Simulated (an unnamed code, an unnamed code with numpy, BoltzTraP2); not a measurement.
## Carriers in Na3SF (invented, antiperovskite type)

How do electrons and holes move in Na3SF (invented, antiperovskite type)? Find the band edges, their curvature and the transport coefficients against doping.

Calculated with the unnamed code; DFT PBEsol, scalar-relativistic, plane waves, PAW.

Most raw output is cut from this account.

**1. Set-up**

The structure is cubic, space group Pm-3m (No. 221). The conventional cell has a = 5.720 Å, b = 5.720 Å, c = 5.720 Å, α = 90.00°, β = 90.00°, γ = 90.00°. F has 12 Na at 4.04 Å nearest. S has 6 Na at 2.86 Å nearest. Nearest to Na lie 2 S at 2.86 Å. Farther neighbours and most contacts between anions are not listed.

**2. A first look on a coarse mesh**

A coarse mesh with broad smearing shows cheaply whether there is a gap and how far the cell is from rest. The later settings follow from it.

input.yaml reads:

```yaml
crystal:
  lattice:
    - [5.72, 0.0, 0.0]
    - [0.0, 5.72, 0.0]
    - [0.0, 0.0, 5.72]
  atoms:
    - { symbol: F, position: [0.0, 0.0, 0.0] }
    - { symbol: S, position: [0.5, 0.5, 0.5] }
    - { symbol: Na, position: [0.5, 0.5, 0.0] }
    - { symbol: Na, position: [0.5, 0.0, 0.5] }
    - { symbol: Na, position: [0.0, 0.5, 0.5] }
kpoints:
  mp_grid: { grid: [4, 4, 4] }
hamiltonian:
  xc: pbesol
scf:
  occupations: { method: gaussian, width: 0.1 }
output:
  forces: true
  stress: true
  eigenvalues: true
```

Launch:

```console
dft run input.yaml --threads 4 --pin off --max-ram 9216MiB --backend cpu --events-out ev --progress --plain --runs-dir out
```

Wall time 0.67 s (4 threads of Arm Neoverse V2, shared host); peak memory 0.41 GiB.

Numbers from this step:

| Property | Result |
| --- | --- |
| free energy | -6115.7546 eV |
| pressure | -3.288 GPa |
| energy per atom | -1223.1509 eV |
| volume per atom | 37.43 Å³ |
| VBM k | 0, 0, 0 |
| CBM k | 0, 0, 0 |
| gap on the ground-state mesh | 1.970 eV |
| direct gap on the ground-state mesh | 1.970 eV |

The cell starts stretched (-3.3 GPa), and the mesh shows a gap of 1.97 eV.

**3. Relaxation**

Gaps and masses hang on the geometry, which is therefore relaxed at this level first.

input.yaml, the sections that differ from step 2:

```yaml
kpoints:
  mp_grid: { grid: [6, 6, 6] }
scf:
  occupations: { method: gaussian, width: 0.02 }
output:
  forces: true
  stress: true
  eigenvalues: true
  write_density: true
  write_potential: true
  elf: true
  volumetric_format: npy
relax:
  adjacent_minimum: "off"
  f_tol: 0.005
  max_steps: 80
  cell: { stress_tol: 0.05 }
# crystal, hamiltonian: as in step 2
```

Wall time 9.2 s (4 threads); peak memory 0.5 GiB.

Step by step:

| step | energy less that of the first step (eV) | largest force component (eV/Å) | pressure (GPa) | volume (Å³) |
| --- | --- | --- | --- | --- |
| 1 | 0.0000 | 0.0000 | -3.29 | 187.15 |
| 2 | -0.3786 | 0.0000 | -2.66 | 167.49 |
| 3 | -0.6809 | 0.0000 | -0.92 | 143.33 |
| 4 | -0.7051 | 0.0000 | 0.44 | 133.17 |
| 5 | -0.7070 | 0.0000 | -0.04 | 136.27 |
| 6* | -0.7000 | 0.0000 | -0.13 | 136.27 |
| 7 | -0.7009 | 0.0000 | 0.00 | 135.46 |
| 8* | -0.7004 | 0.0000 | -0.01 | 135.46 |

Relaxation steps marked * repeat the geometry before them on a plane-wave basis chosen anew for their cell, so energy and pressure can jump there.

The run keeps the 48 symmetry operations that it works with, so distortions that break them were not tested.

| conventional cell, symmetrised | before | after | change |
| --- | --- | --- | --- |
| a (Å) | 5.720 | 5.136 | -10.2 % |
| b (Å) | 5.720 | 5.136 | -10.2 % |
| c (Å) | 5.720 | 5.136 | -10.2 % |
| volume (Å³/atom) | 37.43 | 27.09 | -27.6 % |

The relaxed structure:

```xyz
5
Lattice="5.1357 0.0000 0.0000 0.0000 5.1357 0.0000 0.0000 0.0000 5.1357" Properties=species:S:1:pos:R:3 pbc="T T T"
F     0.0000    0.0000    0.0000
S     2.5678    2.5678    2.5678
Na    2.5678    2.5678    0.0000
Na    2.5678    0.0000    2.5678
Na    0.0000    2.5678    2.5678
```

Numbers from this step:

* free energy: -6116.4552 eV
* pressure: -0.007506 GPa
* energy per atom: -1223.2910 eV
* volume per atom: 27.09 Å³
* gap on the ground-state mesh: 2.649 eV
* direct gap on the ground-state mesh: 2.649 eV

ELF in the ac plane at fractional y = 0.500, with atoms of S and Na within 0.2 Å of it. It is the smooth field of the valence electrons, not physical close to the nuclei.

Ten even steps from '0' (0.00) to '9' (0.86), each cell a mean:
```
00001565630000
00000145300000
00022111122100
00047777776200
42049999997203
65149976997136
36239920697155
56139952797146
64049999997115
10048999997201
00034433444200
00000012100000
00000466520000
00001653640000
```
Columns run along a (5.1 Å), rows up along c (5.1 Å). Atoms in or near the plane, at fractional coordinates: S at (0.50, 0.50), Na at (0.50, 0.00), Na at (0.00, 0.50).

Valence density in the ac plane at fractional y = 0.500, with atoms of S and Na within 0.2 Å of it. It is the smooth field of the valence electrons, not physical close to the nuclei.

Ten steps, logarithmic in the rise over the least value, from '_' (0 e/Å³) to '@' (18 e/Å³), each cell a mean:
```
__________==%%@@**::________
__________..==++--__________
____________......__________
________....::::....________
::..____..::------::..____::
##++....::--======--....--**
@@##--..--==--..==--::..++@@
@@**::..::==----==--::..==%%
++--....::--====--::..__..==
..______..::::--::....______
__________........__________
__________..::--..__________
__________--**##++..________
________..++@@@@##::________
```
Columns run along a (5.1 Å), rows up along c (5.1 Å). Atoms in or near the plane, at fractional coordinates: S at (0.50, 0.50), Na at (0.50, 0.00), Na at (0.00, 0.50).

Electrostatic potential energy in the ac plane at fractional y = 0.500, with atoms of S and Na within 0.2 Å of it. With pseudopotentials it is smooth inside the atoms' cores, unlike the true potential.

Ten even steps from '_' (-56 eV) to '@' (4 eV), each cell a mean:
```
@@@@@@@@@@##..__==%%@@@@@@@@
@@@@@@@@@@%%##**##@@@@@@@@@@
@@@@@@@@@@@@@@@@@@@@@@@@@@@@
@@@@@@@@@@@@@@@@@@@@@@@@@@@@
%%%%@@@@@@%%##**%%@@@@@@@@%%
::**%%@@@@**----==%%@@@@##==
__::%%@@%%====++--**@@@@**__
__==%%@@%%++--==--##@@@@##..
**##@@@@@@%%++==**%%@@@@%%##
@@@@@@@@@@@@%%%%@@@@@@@@@@@@
@@@@@@@@@@@@@@@@@@@@@@@@@@@@
@@@@@@@@@@@@%%%%%%@@@@@@@@@@
@@@@@@@@@@##==::**%%@@@@@@@@
@@@@@@@@@@**____::%%@@@@@@@@
```
Columns run along a (5.1 Å; values clipped at the 3rd and 97th percentile), rows up along c (5.1 Å). Atoms in or near the plane, at fractional coordinates: S at (0.50, 0.50), Na at (0.50, 0.00), Na at (0.00, 0.50).

**4. Relaxing the structure**

This relaxation starts from the cell in which the run before ended, with a plane-wave basis chosen for that cell.

input.yaml, the sections that differ from step 3:

```yaml
crystal:
  lattice:
    - [5.1356869555, 0.0, 0.0]
    - [0.0, 5.1356869555, 0.0]
    - [0.0, 0.0, 5.1356869555]
  atoms:
    - { symbol: F, position: [0.0, 0.0, 0.0] }
    - { symbol: S, position: [0.5, 0.5, 0.5] }
    - { symbol: Na, position: [0.5, 0.5, 0.0] }
    - { symbol: Na, position: [0.5, 0.0, 0.5] }
    - { symbol: Na, position: [0.0, 0.5, 0.5] }
output:
  forces: true
  stress: true
  eigenvalues: true
# kpoints, hamiltonian, scf, relax: as in step 3
```

Elapsed: 1.9 s, on 4 threads; peak memory 0.43 GiB; 6.8 s of CPU time.

Little changed from the start: no atom moved by 0.005 Å and no cell edge by 0.1 %.

This step gave:

```yaml
pressure: -0.007510 GPa
```

**5. Tighter thresholds**

The runs that follow take small differences, which need a base closer to rest than an ordinary relaxation gives.

input.yaml: that of step 4 with these lines changed.

```diff
@@ -16,3 +16,3 @@
 scf:
-  occupations: { method: gaussian, width: 0.02 }
+  occupations: { method: fixed }
 output:
@@ -23,4 +23,4 @@
   adjacent_minimum: "off"
-  f_tol: 0.005
-  max_steps: 80
-  cell: { stress_tol: 0.05 }
+  f_tol: 0.001
+  max_steps: 60
+  cell: { stress_tol: 0.01 }
```

Run time: 2 s. Hardware: 4 threads; peak memory 0.43 GiB.

Little changed from the start: no atom moved by 0.005 Å and no cell edge by 0.1 %.

Numbers from this step:

```
pressure : -0.007509 GPa
```

**6. Bands over the whole zone**

A mesh of 10×10×10 points at fixed density shows where the extrema lie and feeds the interpolation.

input.yaml, the sections that differ from step 5:

```yaml
kpoints:
  mp_grid: { grid: [6, 6, 6] }
  band_path:
    path:
      - [[0.0, 0.0, 0.0], [0.0, 0.5, 0.0], [0.5, 0.5, 0.0], [0.0, 0.0, 0.0], [0.5, 0.5, 0.5], [0.0, 0.5, 0.0]]
      - [[0.5, 0.5, 0.5], [0.5, 0.5, 0.0]]
    npoints: 8
scf:
  occupations: { method: gaussian, width: 0.01 }
  n_extra_bands: 11
output:
  eigenvalues: true
  boltztrap: { nscf_kmesh: [10, 10, 10] }
checkpoint:
  read: start.run
  write: ck
  compress: false
  write_wavefunctions: false
  write_every: 100000
# crystal, hamiltonian: as in step 5
# relax: removed
```

Run time: 2.9 s. Hardware: 4 threads; peak memory 0.4 GiB.

Numbers from this step:

- free energy: -6116.4556 eV
- energy per atom: -1223.2911 eV
- gap on the ground-state mesh: 2.650 eV
- direct gap on the ground-state mesh: 2.650 eV

Electronic bands along the path, in eV, zero at the Fermi level of the run; v1 is the highest filled band, c1 the lowest empty one:

| point | v4 | v3 | v2 | v1 | c1 | c2 | c3 | c4 |
| --- | --- | --- | --- | --- | --- | --- | --- | --- |
| Γ | -1.79 | -1.32 | -1.32 | -1.32 | 1.32 | 4.94 | 4.94 | 7.53 |
| halfway | -1.72 | -1.57 | -1.39 | -1.39 | 1.99 | 4.69 | 5.30 | 6.50 |
| X | -1.55 | -1.55 | -1.54 | -1.54 | 3.10 | 3.66 | 6.06 | 6.06 |
| halfway | -1.54 | -1.54 | -1.48 | -1.44 | 3.52 | 3.62 | 5.18 | 6.06 |
| M | -1.53 | -1.52 | -1.41 | -1.41 | 3.31 | 4.56 | 5.02 | 5.02 |
| halfway | -1.66 | -1.58 | -1.43 | -1.38 | 2.50 | 4.64 | 5.02 | 6.36 |
| Γ | -1.79 | -1.32 | -1.32 | -1.32 | 1.32 | 4.94 | 4.94 | 7.53 |
| halfway | -1.97 | -1.48 | -1.46 | -1.46 | 2.95 | 4.84 | 4.84 | 5.37 |
| R | -2.07 | -1.65 | -1.65 | -1.65 | 4.16 | 4.16 | 4.16 | 6.67 |
| halfway | -1.82 | -1.59 | -1.46 | -1.43 | 3.66 | 4.09 | 4.64 | 5.69 |
| X | -1.55 | -1.55 | -1.54 | -1.54 | 3.10 | 3.66 | 6.06 | 6.06 |
| jump to R | -2.07 | -1.65 | -1.65 | -1.65 | 4.16 | 4.16 | 4.16 | 6.67 |
| halfway | -1.81 | -1.59 | -1.50 | -1.50 | 3.67 | 4.50 | 4.50 | 5.38 |
| M | -1.53 | -1.52 | -1.41 | -1.41 | 3.31 | 4.56 | 5.02 | 5.02 |

The path shows a direct gap of 2.65 eV (valence top at Γ, conduction bottom at Γ).

**7. Effective masses**

Central differences along 13 directions give the curvature at each extremum. Two step lengths are used, which the caption names.

input.yaml, the sections that differ from step 6:

```yaml
kpoints:
  mp_grid: { grid: [6, 6, 6] }
output:
  eigenvalues: true
  eigenstates:
    kpoints:
      - [0.0, 0.0, 0.0]
      - [0.00653896, 0.0, 0.0]
      - [0.0, 0.00653896, 0.0]
      - [0.0, 0.0, 0.00653896]
      - [0.004623743, 0.004623743, 0.0]
      - [0.004623743, -0.004623743, 0.0]
      - [0.004623743, 0.0, 0.004623743]
      - [0.004623743, 0.0, -0.004623743]
      [... 98 more points cut here ...]
# crystal, hamiltonian, scf, checkpoint: as in step 6
```

Wall time 3.6 s (4 threads); peak memory 0.47 GiB; 14 s of CPU time.

This step gave:

```yaml
gap: 2.650 eV
least_direct_gap_at_the_extrema: 2.650 eV
```

Principal masses from central differences at 0.008 and 0.03 1/Å; none where several bands meet, where no mass tensor could be fitted or where the gap at the point is too small for a parabola. Band extrema:

| band | point | k1 | k2 | k3 | valleys in the zone | degeneracy | E - E_VBM (eV) | direct gap there (eV) | m1 (m_e) | m2 (m_e) | m3 (m_e) | DOS mass of one valley (m_e) | conductivity mass (m_e) | non-parabolicity (1/eV) |
| --- | --- | --- | --- | --- | --- | --- | --- | --- | --- | --- | --- | --- | --- | --- |
| conduction | Γ | 0 | 0 | 0 | 1 | 1 | 2.65 | 2.65 | 0.443 | 0.443 | 0.443 | 0.443 | 0.443 | - |
| valence | Γ | 0 | 0 | 0 | 1 | 3 | 0 | 2.65 | - | - | - | - | - | - |

Cartesian directions of the cell. Directional masses, by row:

| band | point | branch from the edge | offset from the edge (eV) | m along 100 (m_e) | m along 010 (m_e) | m along 001 (m_e) | m along 110 (m_e) | m along 101 (m_e) | m along 011 (m_e) | m along 111 (m_e) |
| --- | --- | --- | --- | --- | --- | --- | --- | --- | --- | --- |
| conduction | Γ | 1 | 0 | 0.443 | 0.443 | 0.443 | 0.443 | 0.443 | 0.443 | 0.443 |
| valence | Γ | 1 | 0 | 5.46 | 5.46 | 5.46 | 7.82 | 7.82 | 7.82 | 6.9 |
| valence | Γ | 2 | 0 | 5.46 | 5.46 | 5.46 | 5.46 | 5.46 | 5.46 | 6.9 |
| valence | Γ | 3 | 0 | 0.825 | 0.825 | 0.825 | 0.786 | 0.786 | 0.786 | 0.78 |

Band alignment, in eV, zero at the valence-band maximum:

|  | energy (eV) |
| --- | --- |
| conduction Γ | 2.65 |
| valence Γ | 0.00 |
| valence Γ | 0.00 |
| valence Γ | 0.00 |

The refined gap is 2.650 eV, within a few meV of the value on the ground-state mesh. The valence top is threefold here, which spin–orbit coupling would split.

**8. Boltzmann transport at constant relaxation time**

The bands are interpolated by star functions and summed on a fine mesh. With rigid bands and one relaxation time τ, the Seebeck coefficient is free of τ and the conductivities scale with it.

This step: DFT PBEsol, scalar-relativistic, plane waves, PAW (unnamed code with numpy post-processing).

This step gave:

| Quantity | Value |
| --- | --- |
| hole density-of-states mass at 300 K | 14 m_e, all valleys |
| electron density-of-states mass at 300 K | 0.43 m_e, all valleys; rough where light |
| gap used | 2.650 eV |

Rigid bands, constant relaxation time; rows that the mesh does not resolve are left out; x, y and z agree. Transport, by row, the first 40 of 48 rows:

| T (K) | doping (cm^-3, + holes) | mu - E_VBM (eV) | S x (uV/K) | sigma/tau x (1/(Ω m s)) | kappa_e/tau x (W/(m K s)) | S² sigma/tau x (W/(m K² s)) | R_H, B along z (cm³/C) | Lorenz number (1e-8 V²/K²) | conductivity mass (m_e) | minority/majority carriers | mean S with tau ~ 1/DOS (uV/K) |
| --- | --- | --- | --- | --- | --- | --- | --- | --- | --- | --- | --- |
| 300 | -1.00e21 | 3.334 | -15.1 | 4.59e19 | 3.34e14 | 1.05e10 | -0.00623 | 2.42 | 0.614 | 1.30e-56 | -5.8 |
| 300 | -3.00e20 | 2.981 | -33.5 | 1.58e19 | 1.13e14 | 1.77e10 | -0.0208 | 2.39 | 0.535 | 3.70e-50 | -19.4 |
| 300 | -1.00e20 | 2.815 | -64 | 5.61e18 | 3.86e13 | 2.30e10 | -0.0625 | 2.3 | 0.503 | 6.70e-47 | -39.5 |
| 300 | -3.00e19 | 2.72 | -122.5 | 1.78e18 | 1.12e13 | 2.68e10 | -0.208 | 2.09 | 0.474 | 8.70e-45 | -84.2 |
| 300 | -1.00e19 | 2.67 | -198.1 | 6.12e17 | 3.59e12 | 2.40e10 | -0.623 | 1.96 | 0.46 | 1.80e-43 | -152.5 |
| 300 | -3.00e18 | 2.631 | -293.9 | 1.86e17 | 1.06e12 | 1.61e10 | -2.08 | 1.89 | 0.455 | 2.80e-42 | -244.2 |
| 300 | -1.00e18 | 2.6 | -386.1 | 6.22e16 | 3.49e11 | 9.27e9 | -6.24 | 1.87 | 0.453 | 2.70e-41 | -335 |
| 300 | -1.00e17 | 2.54 | -583.4 | 6.23e15 | 3.48e10 | 2.12e9 | -62.5 | 1.86 | 0.452 | 2.90e-39 | -531.6 |
| 300 | 1.00e17 | 0.2452 | 1040 | 3.67e14 | 1.84e9 | 3.97e8 | 87.7 | 1.67 | 7.67 | 2.90e-39 | 962.9 |
| 300 | 1.00e18 | 0.1857 | 841.6 | 3.67e15 | 1.84e10 | 2.60e9 | 8.77 | 1.67 | 7.67 | 2.90e-41 | 764.5 |
| 300 | 3.00e18 | 0.1573 | 747 | 1.10e16 | 5.53e10 | 6.15e9 | 2.92 | 1.67 | 7.67 | 3.20e-42 | 669.9 |
| 300 | 1.00e19 | 0.1261 | 643.3 | 3.67e16 | 1.84e11 | 1.52e10 | 0.876 | 1.67 | 7.68 | 2.90e-43 | 566.2 |
| 300 | 3.00e19 | 0.0976 | 548.8 | 1.10e17 | 5.53e11 | 3.31e10 | 0.292 | 1.67 | 7.68 | 3.20e-44 | 471.8 |
| 300 | 1.00e20 | 0.0661 | 445.7 | 3.66e17 | 1.84e12 | 7.26e10 | 0.0871 | 1.67 | 7.71 | 2.80e-45 | 368.9 |
| 300 | 3.00e20 | 0.0367 | 352.8 | 1.09e18 | 5.46e12 | 1.35e11 | 0.0287 | 1.67 | 7.77 | 3.00e-46 | 276.8 |
| 300 | 1.00e21 | 0.0022 | 254.8 | 3.53e18 | 1.76e13 | 2.29e11 | 0.00826 | 1.66 | 7.99 | 2.40e-47 | 181.5 |
| 600 | -1.00e21 | 3.33 | -30.3 | 4.56e19 | 6.52e14 | 4.19e10 | -0.00625 | 2.38 | 0.618 | 5.10e-28 | -11.8 |
| 600 | -3.00e20 | 2.974 | -65 | 1.57e19 | 2.13e14 | 6.61e10 | -0.0208 | 2.27 | 0.54 | 1.60e-24 | -38.7 |
| 600 | -1.00e20 | 2.801 | -118.3 | 5.52e18 | 7.01e13 | 7.73e10 | -0.0625 | 2.11 | 0.51 | 1.40e-22 | -79.5 |
| 600 | -3.00e19 | 2.69 | -199.4 | 1.72e18 | 2.04e13 | 6.84e10 | -0.208 | 1.97 | 0.491 | 4.00e-21 | -151.4 |
| 600 | -1.00e19 | 2.618 | -286.1 | 5.83e17 | 6.67e12 | 4.77e10 | -0.625 | 1.91 | 0.483 | 4.80e-20 | -234.4 |
| 600 | -3.00e18 | 2.55 | -386.9 | 1.76e17 | 1.99e12 | 2.63e10 | -2.09 | 1.88 | 0.48 | 6.00e-19 | -333.6 |
| 600 | -1.00e18 | 2.492 | -480.7 | 5.88e16 | 6.61e11 | 1.36e10 | -6.26 | 1.88 | 0.48 | 5.50e-18 | -427 |
| 600 | -1.00e17 | 2.372 | -678.7 | 5.88e15 | 6.61e10 | 2.71e9 | -62.6 | 1.87 | 0.479 | 5.60e-16 | -624.8 |
| 600 | 1.00e17 | 0.5566 | 1117 | 2.72e14 | 1.86e9 | 3.39e8 | 68.9 | 1.14 | 10.4 | 5.60e-16 | 1086 |
| 600 | 1.00e18 | 0.4375 | 918.7 | 2.72e15 | 1.86e10 | 2.29e9 | 6.89 | 1.14 | 10.4 | 5.60e-18 | 887.2 |
| 600 | 3.00e18 | 0.3807 | 824.1 | 8.15e15 | 5.58e10 | 5.53e9 | 2.3 | 1.14 | 10.4 | 6.20e-19 | 792.5 |
| 600 | 1.00e19 | 0.3184 | 720.3 | 2.72e16 | 1.86e11 | 1.41e10 | 0.689 | 1.14 | 10.4 | 5.60e-20 | 688.8 |
| 600 | 3.00e19 | 0.2616 | 625.7 | 8.14e16 | 5.58e11 | 3.19e10 | 0.23 | 1.14 | 10.4 | 6.20e-21 | 594.2 |
| 600 | 1.00e20 | 0.1991 | 522 | 2.71e17 | 1.86e12 | 7.39e10 | 0.0687 | 1.14 | 10.4 | 5.60e-22 | 490.9 |
| 600 | 3.00e20 | 0.1417 | 427.5 | 8.10e17 | 5.56e12 | 1.48e11 | 0.0227 | 1.14 | 10.4 | 6.10e-23 | 397.4 |
| 600 | 1.00e21 | 0.0774 | 324.5 | 2.66e18 | 1.84e13 | 2.80e11 | 0.00665 | 1.15 | 10.6 | 5.30e-24 | 297.6 |
| 900 | -1.00e21 | 3.323 | -45.3 | 4.52e19 | 9.42e14 | 9.28e10 | -0.00626 | 2.32 | 0.624 | 2.20e-18 | -18.6 |
| 900 | -3.00e20 | 2.962 | -93.6 | 1.54e19 | 2.99e14 | 1.35e11 | -0.0209 | 2.15 | 0.547 | 7.60e-16 | -58.5 |
| 900 | -1.00e20 | 2.777 | -160.2 | 5.42e18 | 9.79e13 | 1.39e11 | -0.0626 | 2.01 | 0.52 | 2.50e-14 | -114.8 |
| 900 | -3.00e19 | 2.643 | -250.4 | 1.67e18 | 2.88e13 | 1.05e11 | -0.209 | 1.92 | 0.506 | 4.60e-13 | -198.8 |
| 900 | -1.00e19 | 2.546 | -340.6 | 5.62e17 | 9.53e12 | 6.52e10 | -0.627 | 1.88 | 0.501 | 4.90e-12 | -286.8 |
| 900 | -3.00e18 | 2.449 | -442.8 | 1.69e17 | 2.85e12 | 3.32e10 | -2.09 | 1.87 | 0.5 | 5.70e-11 | -388.1 |
| 900 | -1.00e18 | 2.362 | -537 | 5.65e16 | 9.49e11 | 1.63e10 | -6.27 | 1.87 | 0.499 | 5.20e-10 | -482 |
| 900 | -1.00e17 | 2.183 | -735.2 | 5.65e15 | 9.48e10 | 3.05e9 | -62.7 | 1.86 | 0.499 | 5.30e-8 | -680.1 |

Mean of the diagonal. Table of Seebeck coefficient by p-type doping:

| p-type doping (cm^-3) | 300 K (μV/K) | 600 K (μV/K) | 900 K (μV/K) |
| --- | --- | --- | --- |
| 1.0e17 | 1040 | 1117 | 1149 |
| 1.0e18 | 842 | 919 | 950 |
| 3.0e18 | 747 | 824 | 856 |
| 1.0e19 | 643 | 720 | 752 |
| 3.0e19 | 549 | 626 | 657 |
| 1.0e20 | 446 | 522 | 554 |
| 3.0e20 | 353 | 428 | 459 |
| 1.0e21 | 255 | 324 | 355 |

The density of states has structure finer than the step of the table below, so its rows give means over 0.1 eV, whole bins alone (the curve runs from -1.5 to 4.14 eV). Peaks (eV: height): -0.92: 14.1, -0.14: 35.3, -0.10: 34.6.

Density of states against energy, zero at the valence-band maximum; means over each step:

| energy (eV) | density of states (states/eV/cell) |
| --- | --- |
| -1.1 | 0 |
| -1.0 | 2.88 |
| -0.9 | 11.7 |
| -0.8 | 9.41 |
| -0.7 | 6.88 |
| -0.6 | 6.00 |
| -0.5 | 7.01 |
| -0.4 | 8.61 |
| -0.3 | 12.2 |
| -0.2 | 25.2 |
| -0.1 | 26.9 |
| 0.0 | 3.30 |
| 0.1 | 0 |
| 0.2 | 0 |
| 0.3 | 0 |
| 0.4 | 0 |
| 0.5 | 0 |
| 0.6 | 0 |
| 0.7 | 0 |
| 0.8 | 0 |
| 0.9 | 0 |
| 1.0 | 0 |
| 1.1 | 0 |
| 1.2 | 0 |
| 1.3 | 0 |
| 1.4 | 0 |
| 1.5 | 0 |
| 1.6 | 0 |
| 1.7 | 0 |
| 1.8 | 0 |
| 1.9 | 0 |
| 2.0 | 0 |
| 2.1 | 0 |
| 2.2 | 0 |
| 2.3 | 0 |
| 2.4 | 0 |
| 2.5 | 0 |
| 2.6 | 0.00115 |
| 2.7 | 0.0591 |
| 2.8 | 0.116 |
| 2.9 | 0.167 |
| 3.0 | 0.206 |
| 3.1 | 0.243 |
| 3.2 | 0.287 |
| 3.3 | 0.324 |
| 3.4 | 0.374 |
| 3.5 | 0.416 |
| 3.6 | 0.478 |
| 3.7 | 0.527 |
| 3.8 | 0.597 |
| 3.9 | 0.673 |
| 4.0 | 0.723 |

Settings: bands on 10×10×10 points, 416 star functions (5 a point), sums on 70×70×70; no shift of the gap.

The thermal density-of-states mass of electrons, 0.43 mₑ, agrees with 0.44 mₑ from the curvature and the valley count.

(Continued in part 2 of 2.)

[Launcher and loader lines and one remark on files are left out of these logs.]

[Logs are printed without paths, hosts, clocks, repeated set-up lines and the standing remarks that a program may print on its own settings, such as how far it seeks lower states.]

[Hosts, paths, dates, database ids (printed as entryN), source tags and the programs' standing remarks are cut or masked in the printed files.]
